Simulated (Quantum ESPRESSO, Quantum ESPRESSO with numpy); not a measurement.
## BaCaS2 (invented, CuAu-ordered zincblende type): electron mobility, acoustic against temperature, fitted and tested on a withheld row

System: BaCaS2 (invented, CuAu-ordered zincblende type), 1 Ca, 1 Ba and 2 S in the cell, space group P-4m2. Cell as run: a = 4.746, b = 4.746, c = 6.548 Å, angles 90.0, 90.0, 90.0°, 4 atoms. From the study “BaCaS2 (invented, CuAu-ordered zincblende type): polar coupling, polarons and model mobilities”.

Method: DFT PBE, scalar-relativistic, plane waves, SG15 norm-conserving pseudopotentials (Quantum ESPRESSO 7.5). Settings shared by all rows: cutoff 60 Ry, fixed occupations. The continuum model cannot tell whether a carrier traps itself on a few atoms, as holes do in many halides and oxides. Two models stand side by side: the polaron model dresses the carrier and counts polar modes alone, while the relaxation-time model keeps the bare mass and adds acoustic and impurity scattering, so their mobilities need not agree. Hellwarth's formula also reads low where kT is well under the phonon energy, by about 3kT/2ħω. These are closed-form models on parabolic, isotropic bands, good for trends.

Models at n = N_ionised = 1e16 cm^-3; no intervalley or optical deformation scattering.

Computed values, one withheld:

```
temperature (K)  electron mobility, acoustic (cm²/Vs)
            100                                 20200
            150                                 11000
            200                                  7140
            300                                  3890
            400                                  2530
            500                                  1810
            700                                     ?
```

**Question.** Fit the rows given and predict the electron mobility, acoustic at temperature = 700 K.

**Law.** Phonon-limited mobilities often follow a power of the temperature over a limited range, a straight line of ln μ against ln T. Only rows from 200 K up are used. In symbols, ln μ = c0 + c1 ln T, with electron mobility, acoustic in cm²/Vs.

**Fit.** Least squares on 4 rows: the means are 5.80205 for ln T and 8.1192 for ln μ; the sums about the means are Sxx = 0.469506 and Sxy = -0.703071. So c1 = Sxy/Sxx = -1.4975 and c0 = 8.1192 − c1 × 5.80205 = 16.808.

```
temperature (K)    ln T    ln μ  computed     fit  computed − fit
            200  5.2983  8.8735      7140  7142.3            -2.3
            300  5.7038  8.2662      3890  3891.5            -1.5
            400  5.9915  7.8360      2530  2529.4             0.6
            500  6.2146  7.5011      1810  1811.0            -1.0
```

The exponent is c1 = -1.5, so μ goes as T^-1.5 over this range. This recovers the T^(−3/2) law that the deformation-potential formula has built in.

**Prediction.** At temperature = 700 K, ln T = 6.5511, the fit gives ln μ = 6.9977, so the law predicts 1094.1 cm²/Vs. The computed value is 1090 cm²/Vs, 4.1 below the prediction. The row lies beyond the fitted rows, so this is an extrapolation.

Measured cost of this study's runs, whether or not they are used above (PBE, BaCaS2, 4 atoms, cutoff 60 Ry), on shared hosts:

| program | run | k-mesh | dense mesh | hardware | runs | wall time |
| --- | --- | --- | --- | --- | --- | --- |
| Quantum ESPRESSO's pw.x | SCF | 4×4×4 | – | 4 MPI ranks of Intel Xeon Platinum 8375C at 2.90GHz (Ice Lake) | 1 | 13 s |
| Quantum ESPRESSO's pw.x | cell relaxation | 6×6×4 | – | 4 MPI ranks of Intel Xeon Platinum 8375C at 2.90GHz (Ice Lake) | 1 | 6.5 min |
| Quantum ESPRESSO's pw.x | SCF | 6×6×4 | – | 4 MPI ranks of Intel Xeon Platinum 8375C at 2.90GHz (Ice Lake) | 1 | 29 s |
| Quantum ESPRESSO's pw.x | states at fixed density | 12×12×10 | 12×12×10 | 4 MPI ranks of Intel Xeon Platinum 8375C at 2.90GHz (Ice Lake) | 1 | 2.6 min |
| Quantum ESPRESSO's pw.x | bands at fixed density | – | – | 4 MPI ranks of Intel Xeon Platinum 8375C at 2.90GHz (Ice Lake) | 10 | 4.2 s to 4.5 min each |
| Quantum ESPRESSO's pw.x | relaxation of atoms | 4×4×4 | – | 4 MPI ranks of Intel Xeon Platinum 8375C at 2.90GHz (Ice Lake) | 6 | 54 to 99 s each |
| Quantum ESPRESSO's ph.x | phonons by linear response | 6×6×4 | – | 4 MPI ranks of Intel Xeon Platinum 8375C at 2.90GHz (Ice Lake) | 1 | 13 min |
| Quantum ESPRESSO's dynmat.x | zone-centre modes, IR and Raman | 6×6×4 | – | 1 thread of Intel Xeon Platinum 8375C at 2.90GHz (Ice Lake) | 3 | 0.56 to 0.59 s each |

Each time is that of one step. Some steps read the files of earlier runs, which need not all be listed here.

[Launcher and loader lines and one remark on files are left out of these logs.]

[Logs are printed without paths, hosts, clocks, repeated set-up lines and the standing remarks that a program may print on its own settings, such as how far it seeks lower states.]

[Hosts, paths, dates, database ids (printed as entryN), source tags and the programs' standing remarks are cut or masked in the printed files.]
